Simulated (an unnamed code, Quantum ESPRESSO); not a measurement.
# Charging 1T-HgF2, 1 layer, part 4 of 5

How does the Fermi level of 1T-HgF2, 1 layer move as charge is added against a counter-electrode?

Quantum ESPRESSO 7.5; plane-wave DFT, PBE, GBRV ultrasoft pseudopotentials; geometry by the unnamed code with PAW datasets.

So far. Step 8 (SCF with pw.x: charge 0.0343 e): The electrode's potential over the Fermi level goes from 9.549 to 11.124 eV, the far face's from 8.009 to 8.038 eV. Step 8 (SCF with pw.x: charge 0.0343 e): Gauss's law asks for a slope of 180.95 q/A = 0.527 eV/Å in the gap; the run gives 0.527.

### 10. SCF with pw.x: between two electrodes with a field of 0.002 Ry/bohr

bc2 puts electrodes at both ends of the cell; esm_efield times the cell length sets the bias between them, and the slab stays neutral.

File bc2.in:

```
&control
  prefix = 'bc2'
  outdir = './out'
  pseudo_dir = './pseudo'
  calculation = 'scf'
  tprnfor = .true.
/
&system
  ibrav = 0
  nat = 3
  ntyp = 2
  ecutwfc = 40
  ecutrho = 200
  occupations = 'smearing'
  smearing = 'fd'
  degauss = 0.004
  assume_isolated = 'esm'
  esm_bc = 'bc2'
  esm_efield = 0.002
/
&electrons
  conv_thr = 1e-07
  mixing_beta = 0.4
  electron_maxstep = 120
  mixing_mode = 'local-TF'
/
ATOMIC_SPECIES
  F   18.9984  f_pbe_v1.4.uspp.F.UPF
  Hg  200.5920  hg_pbe_v1.uspp.F.UPF
CELL_PARAMETERS angstrom
  3.68829053189451 -0.00000000000000 0.00000000000000
  -1.84414526594725 3.19415329715826 -0.00000000000000
  0.00000000000000 -0.00000000000000 18.19257585780000
ATOMIC_POSITIONS crystal
  F   0.666666666667 0.333333333333 -0.054926848900
  Hg  -0.000000000000 0.000000000000 -0.000000308463
  F   0.333333333333 0.666666666667 0.054926848900
K_POINTS automatic
  42 42 1 0 0 0
```

Run with:

```bash
OMP_NUM_THREADS=1 mpirun -n 4 pw.x -nk 4 -in bc2.in > bc2.out
```

The log of the run:

```text
[banner, memory and clock lines left out]
Program PWSCF v.7.5 starts
[citation notice left out]

[...]
Message from routine setup:
[...]
bravais-lattice index     =            0
     lattice parameter (alat)  =       6.9699  a.u.
     unit-cell volume          =    1446.3443 (a.u.)^3
     number of atoms/cell      =            3
     number of atomic types    =            2
     number of electrons       =        26.00
     number of Kohn-Sham states=           17
     kinetic-energy cutoff     =      40.0000  Ry
     charge density cutoff     =     200.0000  Ry
     scf convergence threshold =      1.0E-07
     mixing beta               =       0.4000
     number of iterations used =            8  local-TF  mixing
     Exchange-correlation= SLA  PW   PBE  PBE
                           (   1   4   3   4   0   0   0)

     Effective Screening Medium Method
     Boundary Conditions: Metal-Slab-Metal
     total charge in unit cell        =   0.0000
     field strength                   =   0.0020 Ry/a.u.
     grid points for fit at edges     =        4

[...]
PseudoPot. # 1 for F  read from file:
     ./pseudo/f_pbe_v1.4.uspp.F.UPF
     Pseudo is Ultrasoft, Zval =  7.0
     Generated by new atomic code, or converted to UPF format
     Using radial grid of  799 points,  4 beta functions with:
                l(1) =   0
                l(2) =   0
                l(3) =   1
                l(4) =   1
     Q(r) pseudized with  8 coefficients,  rinner =    0.950   0.950   0.950

     PseudoPot. # 2 for Hg read from file:
     ./pseudo/hg_pbe_v1.uspp.F.UPF
     Pseudo is Ultrasoft + core correction, Zval = 12.0
     Generated by new atomic code, or converted to UPF format
     Using radial grid of  985 points,  6 beta functions with:
                l(1) =   0
                l(2) =   0
                l(3) =   1
                l(4) =   1
                l(5) =   2
                l(6) =   2
     Q(r) pseudized with  8 coefficients,  rinner =    2.000   2.000   2.000
                                                       2.000   2.000

     atomic species   valence    mass     pseudopotential
     F                 7.00    18.99840     F ( 1.00)
     Hg               12.00   200.59200     Hg( 1.00)

      6 Sym. Ops. (no inversion) found

[...]
number of k points=   169  Fermi-Dirac smearing, width (Ry)=  0.0040

     Number of k-points >= 100: set verbosity='high' to print them.

     Dense  grid:    69155 G-vectors     FFT dimensions: (  32,  32, 160)

     Smooth grid:    49321 G-vectors     FFT dimensions: (  30,  30, 144)

     Initial potential from superposition of free atoms

     starting charge      25.9999, renormalised to      26.0000

     negative rho (up, down):  3.270E-04 0.000E+00
     Starting wfcs are   17 randomized atomic wfcs

     Self-consistent Calculation

     iteration #  1     ecut=    40.00 Ry     beta= 0.40
     Davidson diagonalization with overlap
     ethr =  1.00E-02,  avg # of iterations =  6.4

     negative rho (up, down):  1.273E-05 0.000E+00

     total energy              =    -204.96416844 Ry
     estimated scf accuracy    <       0.53802243 Ry

     iteration #  2     ecut=    40.00 Ry     beta= 0.40
[...]
negative rho (up, down):  6.860E-05 0.000E+00

[...]
total energy              =    -204.90384676 Ry
     estimated scf accuracy    <       0.19483732 Ry

     iteration #  3     ecut=    40.00 Ry     beta= 0.40
[...]
negative rho (up, down):  2.972E-03 0.000E+00

[...]
total energy              =    -204.96461262 Ry
     estimated scf accuracy    <       0.04471998 Ry

     iteration #  4     ecut=    40.00 Ry     beta= 0.40
[...]
c_bands:  2 eigenvalues not converged
     c_bands:  2 eigenvalues not converged
     c_bands:  2 eigenvalues not converged
     c_bands:  2 eigenvalues not converged
     c_bands:  2 eigenvalues not converged
     c_bands:  2 eigenvalues not converged
     c_bands:  2 eigenvalues not converged
     c_bands:  2 eigenvalues not converged
     c_bands:  2 eigenvalues not converged
     c_bands:  2 eigenvalues not converged
     c_bands:  2 eigenvalues not converged
     c_bands:  2 eigenvalues not converged
     c_bands:  2 eigenvalues not converged
     c_bands:  2 eigenvalues not converged
     c_bands:  2 eigenvalues not converged
     c_bands:  2 eigenvalues not converged
     c_bands:  2 eigenvalues not converged
     c_bands:  2 eigenvalues not converged
     c_bands:  2 eigenvalues not converged
     c_bands:  2 eigenvalues not converged
     c_bands:  2 eigenvalues not converged
     c_bands:  2 eigenvalues not converged
     c_bands:  2 eigenvalues not converged
[...]
negative rho (up, down):  7.740E-03 0.000E+00

[...]
total energy              =    -204.97842128 Ry
     estimated scf accuracy    <       0.05716344 Ry

     iteration #  5     ecut=    40.00 Ry     beta= 0.40
[...]
c_bands:  2 eigenvalues not converged
     c_bands:  2 eigenvalues not converged
     c_bands:  1 eigenvalues not converged
[...]
negative rho (up, down):  6.766E-03 0.000E+00

[...]
total energy              =    -204.98240182 Ry
     estimated scf accuracy    <       0.00807749 Ry

     iteration #  6     ecut=    40.00 Ry     beta= 0.40
[...]
c_bands:  1 eigenvalues not converged
     c_bands:  2 eigenvalues not converged
     c_bands:  2 eigenvalues not converged
     c_bands:  3 eigenvalues not converged
     c_bands:  2 eigenvalues not converged
     c_bands:  3 eigenvalues not converged
     c_bands:  2 eigenvalues not converged
     c_bands:  2 eigenvalues not converged
     c_bands:  2 eigenvalues not converged
     c_bands:  1 eigenvalues not converged
     c_bands:  2 eigenvalues not converged
     c_bands:  2 eigenvalues not converged
     c_bands:  3 eigenvalues not converged
     c_bands:  3 eigenvalues not converged
     c_bands:  1 eigenvalues not converged
     c_bands:  3 eigenvalues not converged
     c_bands:  2 eigenvalues not converged
     c_bands:  2 eigenvalues not converged
     c_bands:  2 eigenvalues not converged
     c_bands:  1 eigenvalues not converged
     c_bands:  1 eigenvalues not converged
     c_bands:  1 eigenvalues not converged
     c_bands:  1 eigenvalues not converged
     c_bands:  1 eigenvalues not converged
[...]
negative rho (up, down):  6.017E-03 0.000E+00

[...]
total energy              =    -204.98632607 Ry
     estimated scf accuracy    <       0.00065574 Ry

[...]
iteration # 21     ecut=    40.00 Ry     beta= 0.40
[...]
negative rho (up, down):  3.087E-04 0.000E+00

[...]
total energy              =    -204.98820944 Ry
     estimated scf accuracy    <       0.00000025 Ry

     iteration # 22     ecut=    40.00 Ry     beta= 0.40
[...]
negative rho (up, down):  3.159E-04 0.000E+00

[...]
total energy              =    -204.98821024 Ry
     estimated scf accuracy    <       0.00000090 Ry

     iteration # 23     ecut=    40.00 Ry     beta= 0.40
[...]
negative rho (up, down):  3.185E-04 0.000E+00

[...]
total energy              =    -204.98821006 Ry
     estimated scf accuracy    <       0.00000017 Ry

     iteration # 24     ecut=    40.00 Ry     beta= 0.40
[...]
negative rho (up, down):  2.866E-04 0.000E+00

[...]
End of self-consistent calculation

     Number of k-points >= 100: set verbosity='high' to print the bands.

     the Fermi energy is    -6.7299 ev

!    total energy              =    -204.98821334 Ry
     estimated scf accuracy    <       0.00000002 Ry
     smearing contrib. (-TS)   =      -0.00000000 Ry
     internal energy E=F+TS    =    -204.98821334 Ry

     The total energy is F=E-TS. E is the sum of the following terms:
     one-electron contribution =   -3155.25919515 Ry
     hartree contribution      =    1586.99479081 Ry
     xc contribution           =     -57.71138018 Ry
     ewald contribution        =    1420.98757118 Ry

     convergence has been achieved in  24 iterations

     negative rho (up, down):  2.866E-04 0.000E+00

     Forces acting on atoms (cartesian axes, Ry/au):

     atom    1 type  1   force =     0.00000000   -0.00000000   -0.00007429
     atom    2 type  2   force =     0.00000000    0.00000000   -0.00137824
     atom    3 type  1   force =     0.00000000    0.00000000    0.00138145

     Total force =     0.001953     Total SCF correction =     0.000490
     SCF correction compared to forces is large: reduce conv_thr to get better values

[...]
```

Read from the output:

| Property | Result |
| --- | --- |
| Fermi energy | -6.730 eV |
| slope of the potential below | -0.05948 eV/Å |
| vacuum line at the lower end of the cell, over the Fermi level | 7.665 eV |
| slope of the potential above | -0.05947 eV/Å |
| vacuum line at the upper end of the cell, over the Fermi level | 6.730 eV |

Electrostatic potential energy of an electron; zero at the Fermi level, which the smearing puts inside the gap. The potential energy, planar mean by z:

```tsv
z (Å)	potential energy, planar mean (eV)
-9.0	7.66
-8.5	7.63
-8.0	7.60
-7.5	7.57
-7.0	7.54
-6.5	7.51
-6.0	7.48
-5.5	7.45
-5.0	7.42
-4.5	7.39
-4.0	7.36
-3.5	7.33
-3.0	7.29
-2.5	7.22
-2.0	6.87
-1.5	4.44
-1.0	-2.78
-0.5	-4.68
0.0	-6.57
0.5	-4.69
1.0	-2.81
1.5	4.39
2.0	6.77
2.5	7.06
3.0	7.08
3.5	7.06
4.0	7.03
4.5	7.00
5.0	6.97
5.5	6.94
6.0	6.91
6.5	6.88
7.0	6.85
7.5	6.82
8.0	6.80
8.5	6.77
```

The set field of 0.051 V/Å over 18.2 Å is a bias of 0.94 V; the two ends of the cell differ by 0.94 eV. The slope in the vacuum is 0.059 eV/Å in size, more than the set field, because the slab carries little of the drop.

(Part 4 of 5 ends here.)

[Logs are printed without paths, hosts, clocks, repeated set-up lines and the standing remarks that a program may print on its own settings, such as how far it seeks lower states.]

[Hosts, paths, dates, database ids (printed as entryN), source tags and the programs' standing remarks are cut or masked in the printed files.]

[Maps of the electrostatic potential energy from the unnamed code leave out the sawtooth potential of an applied field or a dipole correction, so their vacuum need not be flat; planar profiles and work functions include it.]
